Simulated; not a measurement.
# Interface layers in HfN/SiC/NbN, part 3 of 8

The clean HfN/SiC/NbN junction against two with a changed interface. The lower electrode is HfN rock salt(111), the upper one NbN rock salt(111); the barrier is SiC wurtzite(0001) (whole bilayers). In the first transport cell, after relaxation, the nearest pair of electrode and barrier is N–C at 3.60 Å, at a slant, too long for a bond, at the lower face and Nb–C at 2.54 Å, along the normal, at the upper one. A gap without bonds adds to the barrier. Added layers are forced onto the same net, whatever their own spacing. All share a net of side 3.203 Å, which strains the lower electrode by +0.0 %, the upper one by +2.5 % and the barrier by +3.7 %, against typed lattice constants near PBE's. The first steps treat the bulk electrodes alone.

PBE DFT, plane waves, PAW files (the session's first sound run).

So far: The starting structure; Layer spacing of the electrode, electrode HfN rock salt(111); The strained electrode, electrode NbN rock salt(111).

**4. Relaxing the interfaces, 16 atoms**

System of this step: HfN/SiC/NbN. The cell holds 16 atoms: 2 Hf, 4 N, 4 C, 4 Si and 2 Nb. Its edges and angles: a = 3.203 Å, b = 3.203 Å, c = 34.905 Å, α = 90.0°, β = 90.0°, γ = 120.0°. Vacuum lies along c.

Tunnelling depends exponentially on distance, so the interfaces are relaxed first. A short slab in vacuum serves: only the barrier and the layers next to it are taken over, and later cells can add or drop layers in the barrier's middle. The dipole correction removes the field that unlike faces would set up across the vacuum.

input.yaml

```yaml
crystal:
  lattice:
    - [3.203, 0.0, 0.0]
    - [-1.6015, 2.7738793683, 0.0]
    - [0.0, 0.0, 34.9049861122]
  atoms:
    - { symbol: Hf, position: [0.33333333, 0.66666667, 0.2291936165] }
    - { symbol: "N", position: [0.66666667, 0.33333333, 0.266659717] }
    - { symbol: Hf, position: [0.0, 0.0, 0.3041258176] }
    - { symbol: "N", position: [0.33333333, 0.66666667, 0.3415919181] }
    - { symbol: C, position: [0.66666667, 0.33333333, 0.3731060404] }
    - { symbol: Si, position: [0.0, 0.0, 0.3905146246] }
    - { symbol: C, position: [0.0, 0.0, 0.443872643] }
    - { symbol: Si, position: [0.66666667, 0.33333333, 0.4612812273] }
    - { symbol: C, position: [0.66666667, 0.33333333, 0.5146392456] }
    - { symbol: Si, position: [0.0, 0.0, 0.5320478299] }
    - { symbol: C, position: [0.0, 0.0, 0.5854058482] }
    - { symbol: Si, position: [0.66666667, 0.33333333, 0.6028144325] }
    - { symbol: Nb, position: [0.0, 0.0, 0.663047727] }
    - { symbol: "N", position: [0.33333333, 0.66666667, 0.6989672792] }
    - { symbol: Nb, position: [0.66666667, 0.33333333, 0.7348868314] }
    - { symbol: "N", position: [0.0, 0.0, 0.7708063835] }
kpoints:
  mp_grid: { grid: [8, 8, 1] }
scf:
  occupations: { method: fermi_dirac, width: 0.1 }
  max_iter: 150
hamiltonian:
  xc: pbe
efield:
  axis: 3
  dipole_correction: true
relax:
  f_tol: 0.04
  max_steps: 60
output:
  forces: true
```

Run with:

```console
$ dft run input.yaml --threads 8 --pin off --max-ram 24576MiB --backend cpu --events-out ev --progress --plain --runs-dir out
```

Numbers of over 12 decimals in the logs are rounded to 6 here.

The program printed:

```text
[...]
Crystal: 16 atoms, lattice volume = 310.122 Å³
Basis set: ecut = 420 eV, 6117 PW (Γ), exchange–correlation on 48×48×480 points (8 copies of the dense FFT grid, shifted against one another)
Bands: 81, of which v1, the nominal top of the filled ones, is band 65 counted from 1 (64 counted from 0)
Symmetry: 6 space group operations
[...]
k-points: 10 of 64 (time reversal used)
[...]
SCF iter   1: F=—  HF=-45631.385867 eV  |F-HF|=—  |Δ(HF+E_count)|=         —  Δρ=1.35e-2  dr2=1.31e1  ethr=1.77e-3  p=-0.082 e·Å  D=-4.81e-2 V/Å  ΔV_dip=1.68 eV  dr2_dipole=5.32e0  V_vac-E_F(+/−)=6.80/5.12 eV  ⟨swp⟩=8.4  Hψ=4228  notcnv=0  defer=4
efield: sawtooth ramp at fractional position 0.9500 (placed from the atoms, in the widest stretch of the axis that holds none; the zero of the levels goes with the place), width 0.1000; the density the first Hamiltonian is built on has a dipole p = -0.082 e·Å; the dipole correction subtracts the counter field D = -4.81e-2 V/Å, which shifts the + side's vacuum level by +1.68 eV against the − side's; the planar-averaged density in the ramp window peaks in size at 1.7e-4 e/Å³
[...]
SCF iter   2: F=—  HF=-45631.247172 eV  |F-HF|=—  |Δ(HF+E_count)|=   1.39e-1  Δρ=1.27e-2  dr2=5.67e0  ethr=1.77e-3  p=-0.152 e·Å  D=-8.88e-2 V/Å  ΔV_dip=3.10 eV  dr2_dipole=1.24e0  V_vac-E_F(+/−)=7.73/4.63 eV  ⟨swp⟩=3.7  Hψ=1259  notcnv=0  defer=11
[...]
SCF iter   7: F=-45631.107808 eV  HF=-45631.107807 eV  |F-HF|=1.79e-6  |Δ(HF+E_count)|=   1.38e-5  Δρ=3.51e-5  dr2=5.40e-6  ethr=3.08e-8  p=-0.131 e·Å  D=-7.66e-2 V/Å  ΔV_dip=2.67 eV  dr2_dipole=9.07e-7  V_vac-E_F(+/−)=7.27/4.60 eV  ⟨swp⟩=4.3  Hψ=3601  notcnv=0
SCF 1 converged in 7 iterations: F = -45631.107808 eV  dr2 = 5.40e-6
[...]
relax step   1: F+E_penalty+E_count = -45631.10780843 eV  Δ(F+E_penalty+E_count) = +0.000e0 eV  max|allowed force component| = 5.285e0 eV/Å  Δτ_max = 0.0000 Å  (7 SCF iters, dr2 threshold 4.00e-5 eV, accepted)
[...]
SCF iter   1: F=—  HF=-45633.927705 eV  |F-HF|=—  |Δ(HF+E_count)|=         —  Δρ=1.82e-2  dr2=4.18e0  ethr=3.10e-3  p=-0.131 e·Å  D=-7.66e-2 V/Å  ΔV_dip=2.67 eV  dr2_dipole=3.62e0  V_vac-E_F(+/−)=7.27/4.60 eV  ⟨swp⟩=6.1  Hψ=2258  notcnv=0  defer=5
efield: sawtooth ramp at fractional position 0.9500 (handed on by an earlier solve), width 0.1000; the density the first Hamiltonian is built on has a dipole p = -0.131 e·Å; the dipole correction subtracts the counter field D = -7.66e-2 V/Å, which shifts the + side's vacuum level by +2.67 eV against the − side's; the planar-averaged density in the ramp window peaks in size at 7.7e-6 e/Å³
[...]
SCF iter   2: F=—  HF=-45633.770565 eV  |F-HF|=—  |Δ(HF+E_count)|=   1.57e-1  Δρ=1.57e-2  dr2=8.48e-1  ethr=3.10e-3  p=-0.029 e·Å  D=-1.71e-2 V/Å  ΔV_dip=0.60 eV  dr2_dipole=4.18e-2  V_vac-E_F(+/−)=5.23/4.64 eV  ⟨swp⟩=3.1  Hψ=1563  notcnv=0  defer=11
[...]
SCF iter   7: F=-45633.570502 eV  HF=-45633.570522 eV  |F-HF|=2.01e-5  |Δ(HF+E_count)|=   1.76e-5  Δρ=6.06e-5  dr2=2.15e-5  ethr=7.69e-8  p=-0.062 e·Å  D=-3.62e-2 V/Å  ΔV_dip=1.26 eV  dr2_dipole=2.23e-6  V_vac-E_F(+/−)=5.91/4.64 eV  ⟨swp⟩=3.8  Hψ=3306  notcnv=0
SCF 2 converged in 7 iterations: F = -45633.570502 eV  dr2 = 2.15e-5
[...]
relax step   2: F+E_penalty+E_count = -45633.57050230 eV  Δ(F+E_penalty+E_count) = -2.463e0 eV  max|allowed force component| = 3.646e0 eV/Å  Δτ_max = 0.1948 Å  (7 SCF iters, dr2 threshold 1.00e-4 eV, accepted)
[...]
SCF iter   7: F=-45634.633979 eV  HF=-45634.633983 eV  |F-HF|=4.19e-6  |Δ(HF+E_count)|=   1.67e-5  Δρ=4.03e-5  dr2=7.59e-6  ethr=7.69e-8  p=-0.033 e·Å  D=-1.93e-2 V/Å  ΔV_dip=0.67 eV  dr2_dipole=1.88e-7  V_vac-E_F(+/−)=5.36/4.69 eV  ⟨swp⟩=3.9  Hψ=3232  notcnv=0
SCF 3 converged in 7 iterations: F = -45634.633979 eV  dr2 = 7.59e-6
relax step   3: F+E_penalty+E_count = -45634.63397865 eV  Δ(F+E_penalty+E_count) = -1.063e0 eV  max|allowed force component| = 1.324e0 eV/Å  Δτ_max = 0.1948 Å  (7 SCF iters, dr2 threshold 1.00e-4 eV, accepted)
[... from here on, the SCF cycles and remarks between the steps are left out ...]
relax step   4: F+E_penalty+E_count = -45635.15780947 eV  Δ(F+E_penalty+E_count) = -5.238e-1 eV  max|allowed force component| = 6.656e-1 eV/Å  Δτ_max = 0.1946 Å  (7 SCF iters, dr2 threshold 1.00e-4 eV, accepted)
relax step   5: F+E_penalty+E_count = -45635.43556608 eV  Δ(F+E_penalty+E_count) = -2.778e-1 eV  max|allowed force component| = 4.634e-1 eV/Å  Δτ_max = 0.1948 Å  (8 SCF iters, dr2 threshold 5.84e-5 eV, accepted)
relax step   6: F+E_penalty+E_count = -45635.57069859 eV  Δ(F+E_penalty+E_count) = -1.351e-1 eV  max|allowed force component| = 4.382e-1 eV/Å  Δτ_max = 0.2000 Å  (8 SCF iters, dr2 threshold 5.43e-5 eV, accepted)
relax step   7: F+E_penalty+E_count = -45635.62689578 eV  Δ(F+E_penalty+E_count) = -5.620e-2 eV  max|allowed force component| = 4.166e-1 eV/Å  Δτ_max = 0.1920 Å  (7 SCF iters, dr2 threshold 9.31e-5 eV, accepted)
relax step   8: F+E_penalty+E_count = -45635.65909879 eV  Δ(F+E_penalty+E_count) = -3.220e-2 eV  max|allowed force component| = 2.296e-1 eV/Å  Δτ_max = 0.1553 Å  (8 SCF iters, dr2 threshold 1.00e-4 eV, accepted)
relax step   9: F+E_penalty+E_count = -45635.67163356 eV  Δ(F+E_penalty+E_count) = -1.253e-2 eV  max|allowed force component| = 1.386e-1 eV/Å  Δτ_max = 0.0801 Å  (7 SCF iters, dr2 threshold 1.60e-5 eV, accepted)
relax step  10: F+E_penalty+E_count = -45635.67749946 eV  Δ(F+E_penalty+E_count) = -5.866e-3 eV  max|allowed force component| = 7.716e-2 eV/Å  Δτ_max = 0.0923 Å  (9 SCF iters, dr2 threshold 5.83e-6 eV, accepted)
relax step  11: F+E_penalty+E_count = -45635.67889919 eV  Δ(F+E_penalty+E_count) = -1.400e-3 eV  max|allowed force component| = 3.694e-2 eV/Å  Δτ_max = 0.0463 Å  (8 SCF iters, dr2 threshold 1.85e-6 eV, accepted)
relax step  12: F+E_penalty+E_count = -45635.67889968 eV  Δ(F+E_penalty+E_count) = -4.834e-7 eV  max|allowed force component| = 3.689e-2 eV/Å  Δτ_max = 0.0000 Å  (4 SCF iters, accepted)
SCF iter   1: F=—  HF=-45635.692004 eV  |F-HF|=—  |Δ(HF+E_count)|=         —  Δρ=3.99e-3  dr2=2.63e-1  ethr=2.02e-3  p=-0.024 e·Å  D=-1.38e-2 V/Å  ΔV_dip=0.48 eV  dr2_dipole=1.08e-1  V_vac-E_F(+/−)=5.35/4.87 eV  ⟨swp⟩=3.9  Hψ=1580  notcnv=0  defer=20
[...]
SCF iter  11: F=-45635.679573 eV  HF=-45635.679574 eV  |F-HF|=6.37e-8  |Δ(HF+E_count)|=   3.13e-8  Δρ=1.46e-6  dr2=4.64e-8  ethr=7.69e-11  p=-0.024 e·Å  D=-1.40e-2 V/Å  ΔV_dip=0.49 eV  dr2_dipole=3.34e-8  V_vac-E_F(+/−)=5.35/4.86 eV  ⟨swp⟩=4.0  Hψ=2496  notcnv=0
[...]
SCF 13 converged in 11 iterations: F = -45635.679573 eV  dr2 = 4.64e-8
relax step  13: F+E_penalty+E_count = -45635.67957345 eV  Δ(F+E_penalty+E_count) = -6.738e-4 eV  max|allowed force component| = 2.457e-2 eV/Å  Δτ_max = 0.0481 Å  (11 SCF iters, accepted)
SCF converged after 11 iterations
Free energy (F): -45635.679573 eV
[...]
Internal energy: -45635.435347 eV  (E = F + TS)
E sigma→0 (E₀):  -45635.557460 eV
Entropy (-TS):   -0.244226 eV (-15.264 meV/atom)
Fermi energy:    6.851617 eV
Dipole field:    D = -0.014203 V/Å  (p = -0.024342 e·Å, saw-weighted, corrected)
Work function:   Φ+ = 5.3559 eV   Φ− = 4.8597 eV
Levels:          The Fermi level and band energies are counted from a zero that moves with the ramp; work functions are not
Vacuum region:   at the solve's end the planar-averaged density reaches 5.40e-5 e/Å³ inside the ramp window [0.9127, 0.0700] (bound 1e-5 e/Å³)
[...]
--- Forces (eV/Å), atoms counted from 1 ---
  atom   1  Hf    -0.00000000     0.00000000    -0.01608778
  atom   2  N      0.00000000    -0.00000000     0.00578745
  atom   3  Hf    -0.00000000     0.00000000    -0.00774916
  atom   4  N      0.00000000     0.00000000     0.01373410
  atom   5  C     -0.00000000     0.00000000    -0.00502893
  atom   6  Si     0.00000000    -0.00000000     0.02457489
  atom   7  C      0.00000000    -0.00000000    -0.00696159
  atom   8  Si    -0.00000000     0.00000000    -0.00054990
  atom   9  C     -0.00000000     0.00000000    -0.00511865
  atom  10  Si     0.00000000    -0.00000000    -0.00611160
  atom  11  C      0.00000000    -0.00000000     0.00197769
  atom  12  Si    -0.00000000     0.00000000    -0.00092780
  atom  13  Nb    -0.00000000     0.00000000    -0.00735998
  atom  14  N      0.00000000    -0.00000000     0.00461267
  atom  15  Nb    -0.00000000     0.00000000     0.00516064
  atom  16  N     -0.00000000     0.00000000     0.00004935
  max |Σ_I F_I| component: 1.40e-6 eV/Å
--- Relaxed structure (13 steps of the walk, 13 accepted, 0 SCFs on fresh bases) ---
  F+E_penalty+E_count = -45635.67957345 eV   max|allowed force component| = 2.457e-2 eV/Å
  atoms:
    - { symbol: Hf, position: [0.333333, 0.666667, 0.198560] }
    - { symbol: N, position: [0.666667, 0.333333, 0.230814] }
    - { symbol: Hf, position: [-3.7730235602495265e-17, 3.469446951953699e-17, 0.278436] }
    - { symbol: N, position: [0.333333, 0.666667, 0.301854] }
    - { symbol: C, position: [0.666667, 0.333333, 0.390507] }
    - { symbol: Si, position: [-3.773023560249586e-17, 3.4694469519535975e-17, 0.398961] }
    - { symbol: C, position: [-3.773023560249582e-17, 3.469446951953603e-17, 0.457299] }
    - { symbol: Si, position: [0.666667, 0.333333, 0.471151] }
    - { symbol: C, position: [0.666667, 0.333333, 0.527987] }
    - { symbol: Si, position: [-3.773023560249581e-17, 3.469446951953603e-17, 0.543253] }
    - { symbol: C, position: [-3.7730235602495813e-17, 3.469446951953596e-17, 0.599957] }
    - { symbol: Si, position: [0.666667, 0.333333, 0.615542] }
    - { symbol: Nb, position: [-3.7730235602495604e-17, 3.4694469519535445e-17, 0.672808] }
    - { symbol: N, position: [0.333333, 0.666667, 0.708030] }
    - { symbol: Nb, position: [0.666667, 0.333333, 0.746737] }
    - { symbol: N, position: [-3.7730235602494014e-17, 3.469446951953473e-17, 0.771065] }
```

Elapsed: 34 s, on 8 threads of Arm Neoverse V2, shared host; peak memory 1.3 GiB; 4.2 min of CPU time.

Step by step:

```csv
step,energy less that of the first step (eV),largest force component (eV/Å)
1,0.0000,5.2849
2,-2.4627,3.6460
3,-3.5262,1.3237
4,-4.0500,0.6656
5,-4.3278,0.4634
6,-4.4629,0.4382
7,-4.5191,0.4166
8,-4.5513,0.2296
9,-4.5638,0.1386
10,-4.5697,0.0772
11,-4.5711,0.0369
12,-4.5711,0.0369
13,-4.5718,0.0246
```

The run keeps the 6 symmetry operations that it works with, so distortions that break them were not tested.

The atoms that moved most (Å):

```csv
atom,dx,dy,dz,length
N4,0.000,0.000,-1.387,1.387
N2,0.000,0.000,-1.251,1.251
Hf1,0.000,0.000,-1.069,1.069
Hf3,0.000,0.000,-0.897,0.897
C5,0.000,0.000,0.607,0.607
C11,0.000,0.000,0.508,0.508
C7,0.000,0.000,0.469,0.469
C9,0.000,0.000,0.466,0.466
```

Final coordinates:

```cif
data_structure
_symmetry_space_group_name_H-M 'P 1'
_symmetry_Int_Tables_number 1
_cell_length_a 3.2030
_cell_length_b 3.2030
_cell_length_c 34.9050
_cell_angle_alpha 90.000
_cell_angle_beta 90.000
_cell_angle_gamma 120.000
_cell_volume 310.12
loop_
_atom_site_label
_atom_site_type_symbol
_atom_site_fract_x
_atom_site_fract_y
_atom_site_fract_z
_atom_site_occupancy
Hf1 Hf 0.33333 0.66667 0.19856 1
N2 N 0.66667 0.33333 0.23081 1
Hf3 Hf 0.00000 0.00000 0.27844 1
N4 N 0.33333 0.66667 0.30185 1
C5 C 0.66667 0.33333 0.39051 1
Si6 Si 0.00000 0.00000 0.39896 1
C7 C 0.00000 0.00000 0.45730 1
Si8 Si 0.66667 0.33333 0.47115 1
C9 C 0.66667 0.33333 0.52799 1
Si10 Si 0.00000 0.00000 0.54325 1
C11 C 0.00000 0.00000 0.59996 1
Si12 Si 0.66667 0.33333 0.61554 1
Nb13 Nb 0.00000 0.00000 0.67281 1
N14 N 0.33333 0.66667 0.70803 1
Nb15 Nb 0.66667 0.33333 0.74674 1
N16 N 0.00000 0.00000 0.77106 1
```

This step gave:

| Quantity | Value |
| --- | --- |
| free energy | -45635.6796 eV |
| Fermi energy | 6.852 eV |

The largest force component on a free atom ends at 0.025 eV/Å. At one or more of this run's solves the program warned of density in the dipole ramp over its bound, where dipole, forces and levels can be off.

(Continued in part 4 of 8.)

[Logs are printed without paths, hosts, clocks, repeated set-up lines and the standing remarks that a program may print on its own settings, such as how far it seeks lower states.]

[Hosts, paths, dates, database ids (printed as entryN), source tags and the programs' standing remarks are cut or masked in the printed files.]
